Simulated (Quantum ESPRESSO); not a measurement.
## BN (4H polytype, cell built by hand): band edges, effective masses and transport

Aim: where do the bands of BN (4H polytype, cell built by hand) have their extrema, how heavy are electrons and holes, and what Seebeck coefficient follows?

Calculated with Quantum ESPRESSO 7.5; DFT PBEsol, scalar-relativistic, plane waves, GBRV ultrasoft pseudopotentials.

## Step 1: Set-up

The structure is hexagonal, space group P6_3mc (No. 186). The conventional cell has a = 2.550 Å, b = 2.550 Å, c = 8.328 Å, α = 90.00°, β = 90.00°, γ = 120.00°. B has 4 N at 1.56 Å nearest. Nearest to B lie 4 N at 1.56 Å. Nearest to N lie 4 B at 1.56 Å. Nearest to N lie 4 B at 1.56 Å. Farther neighbours and most contacts between anions are not listed.

## Step 2: A first look on a coarse mesh

A cheap first run: it tells metal from semiconductor and sets the mesh and the occupations of what follows.

Contents of probe.in:

```
 &control
    calculation='scf',
    prefix='x',
    outdir='./tmp',
    pseudo_dir='./pseudo',
    tprnfor=.true.,
    tstress=.true.,
    verbosity='high',
 /
 &system
    ibrav=0,
    nat=8,
    ntyp=2,
    ecutwfc=45.0,
    ecutrho=270.0,
    occupations='smearing',
    smearing='gaussian',
    degauss=0.01,
 /
 &electrons
    conv_thr=1.0d-07,
    mixing_beta=0.7,
    electron_maxstep=100,
 /
ATOMIC_SPECIES
 B      10.8100  B.upf
 N      14.0070  N.upf
CELL_PARAMETERS angstrom
     2.550000000    0.000000000    0.000000000
    -1.275000000    2.208365000    0.000000000
     0.000000000    0.000000000    8.328265000
ATOMIC_POSITIONS crystal
 B      0.666667000   0.333333000   0.000000000
 B      0.000000000   0.000000000   0.250000000
 B      0.333333000   0.666667000   0.500000000
 B      0.000000000   0.000000000   0.750000000
 N      0.666667000   0.333333000   0.187500000
 N      0.000000000   0.000000000   0.437500000
 N      0.333333000   0.666667000   0.687500000
 N      0.000000000   0.000000000   0.937500000
K_POINTS automatic
 9 9 2 0 0 0
```

Run with:

```bash
$ OMP_NUM_THREADS=1 mpirun -n 4 pw.x -nk 4 -in probe.in > probe.out
```

The program printed:

```text
Program PWSCF v.7.5

     This program is part of the open-source Quantum ESPRESSO suite
     for quantum simulation of materials; please cite
         "P. Giannozzi et al., J. Phys.:Condens. Matter 21 395502 (2009);
         "P. Giannozzi et al., J. Phys.:Condens. Matter 29 465901 (2017);
         "P. Giannozzi et al., J. Chem. Phys. 152 154105 (2020);
     in publications or presentations arising from this work. More details at

     Message from routine setup:
     using ibrav=0 with symmetry is DISCOURAGED, use correct ibrav instead

     G-vector sticks info
     --------------------
     sticks:   dense  smooth     PW     G-vecs:    dense   smooth      PW
     Sum         433     295     91                23687    12889    2325

     Using Slab Decomposition

     bravais-lattice index     =            0
     lattice parameter (alat)  =       4.8188  a.u.
     unit-cell volume          =     316.4916 (a.u.)^3
     number of atoms/cell      =            8
     number of atomic types    =            2
     number of electrons       =        32.00
     number of Kohn-Sham states=           20
     kinetic-energy cutoff     =      45.0000  Ry
     charge density cutoff     =     270.0000  Ry
     scf convergence threshold =      1.0E-07
     mixing beta               =       0.7000
     number of iterations used =            8  plain     mixing
     Exchange-correlation= SLA  PW   PSX  PSC
                           (   1   4  10   8   0   0   0)

     celldm(1)=   4.818802  celldm(2)=   0.000000  celldm(3)=   0.000000
     celldm(4)=   0.000000  celldm(5)=   0.000000  celldm(6)=   0.000000

     crystal axes: (cart. coord. in units of alat)
               a(1) = (   1.000000   0.000000   0.000000 )
               a(2) = (  -0.500000   0.866025   0.000000 )
               a(3) = (   0.000000   0.000000   3.265986 )

     reciprocal axes: (cart. coord. in units 2 pi/alat)
               b(1) = (  1.000000  0.577350 -0.000000 )
               b(2) = (  0.000000  1.154700  0.000000 )
               b(3) = (  0.000000 -0.000000  0.306186 )

     PseudoPot. # 1 for B  read from file:
     ./pseudo/B.upf
     Pseudo is Ultrasoft + core correction, Zval =  3.0
     Using radial grid of  781 points,  4 beta functions with:
                l(1) =   0
                l(2) =   0
                l(3) =   1
                l(4) =   1
     Q(r) pseudized with  8 coefficients,  rinner =    1.100   1.100   1.100

     PseudoPot. # 2 for N  read from file:
     ./pseudo/N.upf
     Pseudo is Ultrasoft + core correction, Zval =  5.0
     Using radial grid of  729 points,  4 beta functions with:
                l(1) =   0
                l(2) =   0
                l(3) =   1
                l(4) =   1
     Q(r) pseudized with  8 coefficients,  rinner =    0.900   0.900   0.900

     atomic species   valence    mass     pseudopotential
     B                 3.00    10.81000     B ( 1.00)
     N                 5.00    14.00700     N ( 1.00)

     12 Sym. Ops. (no inversion) found ( 6 have fractional translation)

                                    s                        frac. trans.

      isym =  1     identity

 cryst.   s( 1) = (     1          0          0      )
                  (     0          1          0      )
                  (     0          0          1      )

 cart.    s( 1) = (  1.0000000  0.0000000  0.0000000 )
                  (  0.0000000  1.0000000  0.0000000 )
                  (  0.0000000  0.0000000  1.0000000 )

      isym =  2     180 deg rotation - cart. axis [0,0,1]

 cryst.   s( 2) = (    -1          0          0      )    f =(  0.0000000 )
                  (     0         -1          0      )       (  0.0000000 )
                  (     0          0          1      )       ( -0.5000000 )

 cart.    s( 2) = ( -1.0000000  0.0000000  0.0000000 )    f =(  0.0000000 )
                  (  0.0000000 -1.0000000  0.0000000 )       (  0.0000000 )
                  (  0.0000000  0.0000000  1.0000000 )       ( -1.6329931 )

      isym =  3      60 deg rotation - cryst. axis [0,0,1]

 cryst.   s( 3) = (     1          1          0      )    f =( -0.0000010 )
                  (    -1          0          0      )       (  0.0000000 )
                  (     0          0          1      )       ( -0.5000000 )

 cart.    s( 3) = (  0.5000000 -0.8660253  0.0000000 )    f =( -0.0000010 )
                  (  0.8660255  0.5000000  0.0000000 )       (  0.0000000 )
                  (  0.0000000  0.0000000  1.0000000 )       ( -1.6329931 )

      isym =  4      60 deg rotation - cryst. axis [0,0,-1]

 cryst.   s( 4) = (     0         -1          0      )    f =( -0.0000000 )
                  (     1          1          0      )       (  0.0000010 )
                  (     0          0          1      )       ( -0.5000000 )

 cart.    s( 4) = (  0.5000000  0.8660253  0.0000000 )    f =( -0.0000005 )
                  ( -0.8660255  0.5000000  0.0000000 )       (  0.0000009 )
                  (  0.0000000  0.0000000  1.0000000 )       ( -1.6329931 )

      isym =  5     120 deg rotation - cryst. axis [0,0,1]

 cryst.   s( 5) = (     0          1          0      )
                  (    -1         -1          0      )
                  (     0          0          1      )

 cart.    s( 5) = ( -0.5000000 -0.8660253  0.0000000 )
                  (  0.8660255 -0.5000000  0.0000000 )
                  (  0.0000000  0.0000000  1.0000000 )

      isym =  6     120 deg rotation - cryst. axis [0,0,-1]

 cryst.   s( 6) = (    -1         -1          0      )
                  (     1          0          0      )
                  (     0          0          1      )

 cart.    s( 6) = ( -0.5000000  0.8660253  0.0000000 )
                  ( -0.8660255 -0.5000000  0.0000000 )
                  (  0.0000000  0.0000000  1.0000000 )

      isym =  7     inv. 180 deg rotation - cart. axis [0,1,0]

 cryst.   s( 7) = (     1          0          0      )    f =( -0.0000010 )
                  (    -1         -1          0      )       (  0.0000000 )
                  (     0          0          1      )       ( -0.5000000 )

 cart.    s( 7) = (  1.0000000  0.0000000  0.0000000 )    f =( -0.0000010 )
                  (  0.0000000 -1.0000000  0.0000000 )       (  0.0000000 )
                  (  0.0000000  0.0000000  1.0000000 )       ( -1.6329931 )

      isym =  8     inv. 180 deg rotation - cart. axis [1,0,0]

 cryst.   s( 8) = (    -1          0          0      )
                  (     1          1          0      )
                  (     0          0          1      )

[...]
occupation numbers
[...]
k = 0.1111 0.3208-0.1531 (  1614 PWs)   bands (ev):

[...]
occupation numbers
[...]
k = 0.1111 0.4491 0.0000 (  1617 PWs)   bands (ev):

[...]
occupation numbers
[...]
k = 0.1111 0.4491-0.1531 (  1620 PWs)   bands (ev):

[...]
occupation numbers
[...]
k = 0.1111 0.5774 0.0000 (  1616 PWs)   bands (ev):

[...]
occupation numbers
[...]
k = 0.1111 0.5774-0.1531 (  1622 PWs)   bands (ev):

[...]
occupation numbers
[...]
k = 0.2222 0.3849 0.0000 (  1631 PWs)   bands (ev):

[...]
occupation numbers
[...]
k = 0.2222 0.3849-0.1531 (  1612 PWs)   bands (ev):

[...]
occupation numbers
[...]
k = 0.2222 0.5132 0.0000 (  1611 PWs)   bands (ev):

[...]
18.3753  19.2394  19.8930  21.5842

     occupation numbers
[...]
0.0000   0.0000   0.0000   0.0000

          k = 0.2222 0.5132-0.1531 (  1622 PWs)   bands (ev):

[...]
18.3720  18.3720  21.4794  21.4794

     occupation numbers
[...]
0.0000   0.0000   0.0000   0.0000

          k = 0.3333 0.5774 0.0000 (  1599 PWs)   bands (ev):

    -3.7472  -3.6144  -3.6144  -3.5811   2.3325   2.3325   2.4434   2.9759
     2.9759   4.1949   5.4383   5.4383   5.8722   7.0053   7.0053   8.4067
    18.7845  18.7845  20.8738  21.0956

     occupation numbers
     1.0000   1.0000   1.0000   1.0000   1.0000   1.0000   1.0000   1.0000
     1.0000   1.0000   1.0000   1.0000   1.0000   1.0000   1.0000   1.0000
     0.0000   0.0000   0.0000   0.0000

          k = 0.3333 0.5774-0.1531 (  1614 PWs)   bands (ev):

    -3.6670  -3.6670  -3.6137  -3.6137   2.0686   2.0686   3.0866   3.0866
     3.7728   3.7728   4.5183   4.5183   7.3390   7.3390   7.4663   7.4663
    18.0144  18.0144  22.5200  22.5204

     occupation numbers
     1.0000   1.0000   1.0000   1.0000   1.0000   1.0000   1.0000   1.0000
     1.0000   1.0000   1.0000   1.0000   1.0000   1.0000   1.0000   1.0000
     0.0000   0.0000   0.0000   0.0000

     the Fermi energy is    15.2965 ev

!    total energy              =    -106.58795960 Ry
     estimated scf accuracy    <       0.00000001 Ry
     smearing contrib. (-TS)   =      -0.00000000 Ry
     internal energy E=F+TS    =    -106.58795960 Ry

     The total energy is F=E-TS. E is the sum of the following terms:
     one-electron contribution =      18.62786642 Ry
     hartree contribution      =      14.24849096 Ry
     xc contribution           =     -33.91501431 Ry
     ewald contribution        =    -105.54930267 Ry

     convergence has been achieved in   9 iterations

     Forces acting on atoms (cartesian axes, Ry/au):

     atom    1 type  1   force =     0.00000000   -0.00000000   -0.00434477
     atom    2 type  1   force =     0.00000000    0.00000000    0.00486467
     atom    3 type  1   force =     0.00000000    0.00000000   -0.00434477
     atom    4 type  1   force =     0.00000000   -0.00000000    0.00486467
     atom    5 type  2   force =     0.00000000   -0.00000000    0.00731410
     atom    6 type  2   force =     0.00000000    0.00000000   -0.00783399
     atom    7 type  2   force =    -0.00000000   -0.00000000    0.00731410
     atom    8 type  2   force =     0.00000000    0.00000000   -0.00783399
     The non-local contrib.  to forces
     atom    1 type  1   force =    -0.00000000    0.00000000   -0.00240324
     atom    2 type  1   force =     0.00000000    0.00000000   -0.00054808
     atom    3 type  1   force =     0.00000000    0.00000000   -0.00240324
     atom    4 type  1   force =     0.00000000   -0.00000000   -0.00054808
     atom    5 type  2   force =     0.00000000   -0.00000000    0.00290667
     atom    6 type  2   force =     0.00000000    0.00000000   -0.00815850
     atom    7 type  2   force =    -0.00000000   -0.00000000    0.00290667
     atom    8 type  2   force =    -0.00000000   -0.00000000   -0.00815850
     The ionic contribution  to forces
[...]
The local contribution  to forces
[...]
The core correction contribution to forces
[...]
The Hubbard contrib.    to forces
[...]
The SCF correction term to forces
     atom    1 type  1   force =    -0.00000000    0.00000000   -0.00000995
     atom    2 type  1   force =     0.00000000   -0.00000000    0.00001077
     atom    3 type  1   force =     0.00000000   -0.00000000   -0.00000995
     atom    4 type  1   force =     0.00000000   -0.00000000    0.00001077
     atom    5 type  2   force =     0.00000000   -0.00000000   -0.00002112
     atom    6 type  2   force =    -0.00000000    0.00000000    0.00001126
     atom    7 type  2   force =    -0.00000000    0.00000000   -0.00002112
     atom    8 type  2   force =    -0.00000000    0.00000000    0.00001126

     Total force =     0.017743     Total SCF correction =     0.000040

     Computing stress (Cartesian axis) and pressure

          total   stress  (Ry/bohr**3)                   (kbar)     P=        8.61
  -0.00008181  -0.00000000   0.00000000          -12.03       -0.00        0.00
   0.00000000  -0.00008181   0.00000000            0.00      -12.03        0.00
   0.00000000   0.00000000   0.00033916            0.00        0.00       49.89

     kinetic stress (kbar)  18686.79     -0.00      0.00
                               -0.00  18686.78      0.00
                                0.00      0.00  18719.68

     local   stress (kbar)  -3576.23      0.01     -0.00
                                0.01  -3576.22      0.00
                               -0.00      0.00  -4030.23

     nonloc. stress (kbar)   3768.01     -0.00      0.00
                               -0.00   3768.01     -0.00
                                0.00     -0.00   3764.68

     hartree stress (kbar)   2161.60     -0.00     -0.00
                               -0.00   2161.60      0.00
                               -0.00      0.00   2299.49

     exc-cor stress (kbar)  -2565.80     -0.00      0.00
                               -0.00  -2565.80     -0.00
                                0.00     -0.00  -2565.08

     corecor stress (kbar)  -2017.45      0.00     -0.00
                                0.00  -2017.45      0.00
                               -0.00      0.00  -2017.29

     ewald   stress (kbar) -16468.93     -0.03      0.00
                               -0.03 -16468.96      0.00
                                0.00      0.00 -16121.36

     hubbard stress (kbar)      0.00      0.00      0.00
                                0.00      0.00      0.00
                                0.00      0.00      0.00

     DFT-D   stress (kbar)      0.00      0.00      0.00
[...]
XDM     stress (kbar)      0.00      0.00      0.00
[...]
dft-nl  stress (kbar)      0.00      0.00      0.00
                                0.00      0.00      0.00
                                0.00      0.00      0.00

     TS-vdW  stress (kbar)      0.00      0.00      0.00
                                0.00      0.00      0.00
                                0.00      0.00      0.00

     MDB     stress (kbar)      0.00      0.00      0.00
                                0.00      0.00      0.00
                                0.00      0.00      0.00

     3D-RISM stress (kbar)      0.00      0.00      0.00
                                0.00      0.00      0.00
                                0.00      0.00      0.00

     Writing all to output data dir ./tmp/x.save/ :
     XML data file, charge density, pseudopotentials, collected wavefunctions

   JOB DONE.
```

Wall time 5.3 s (4 MPI ranks of Arm Neoverse V1, shared host); peak memory 0.08 GiB.

A gap read on the k-mesh alone can miss the band edges.

This step gave:

```yaml
free_energy: -1450.2031 eV
energy_per_atom: -181.2754 eV
volume_per_atom: 5.862 Å³
pressure: 0.8610 GPa
gap_on_the_ground_state_mesh: 5.513 eV
```

Force by atom:

| atom | x (eV/Å) | y (eV/Å) | z (eV/Å) | size |
| --- | --- | --- | --- | --- |
| B1 | 0.000 | 0.000 | -0.112 | 0.112 |
| B2 | 0.000 | 0.000 | 0.125 | 0.125 |
| B3 | 0.000 | 0.000 | -0.112 | 0.112 |
| B4 | 0.000 | 0.000 | 0.125 | 0.125 |
| N5 | 0.000 | 0.000 | 0.188 | 0.188 |
| N6 | 0.000 | 0.000 | -0.201 | 0.201 |
| N7 | 0.000 | 0.000 | 0.188 | 0.188 |
| N8 | 0.000 | 0.000 | -0.201 | 0.201 |

The cell starts near rest (0.9 GPa), and the mesh shows a gap of 5.51 eV.

(Part 1 of 7 ends here.)

[Launcher and loader lines and one remark on files are left out of these logs.]

[Logs are printed without paths, hosts, clocks, repeated set-up lines and the standing remarks that a program may print on its own settings, such as how far it seeks lower states.]

[Hosts, paths, dates, database ids (printed as entryN), source tags and the programs' standing remarks are cut or masked in the printed files.]
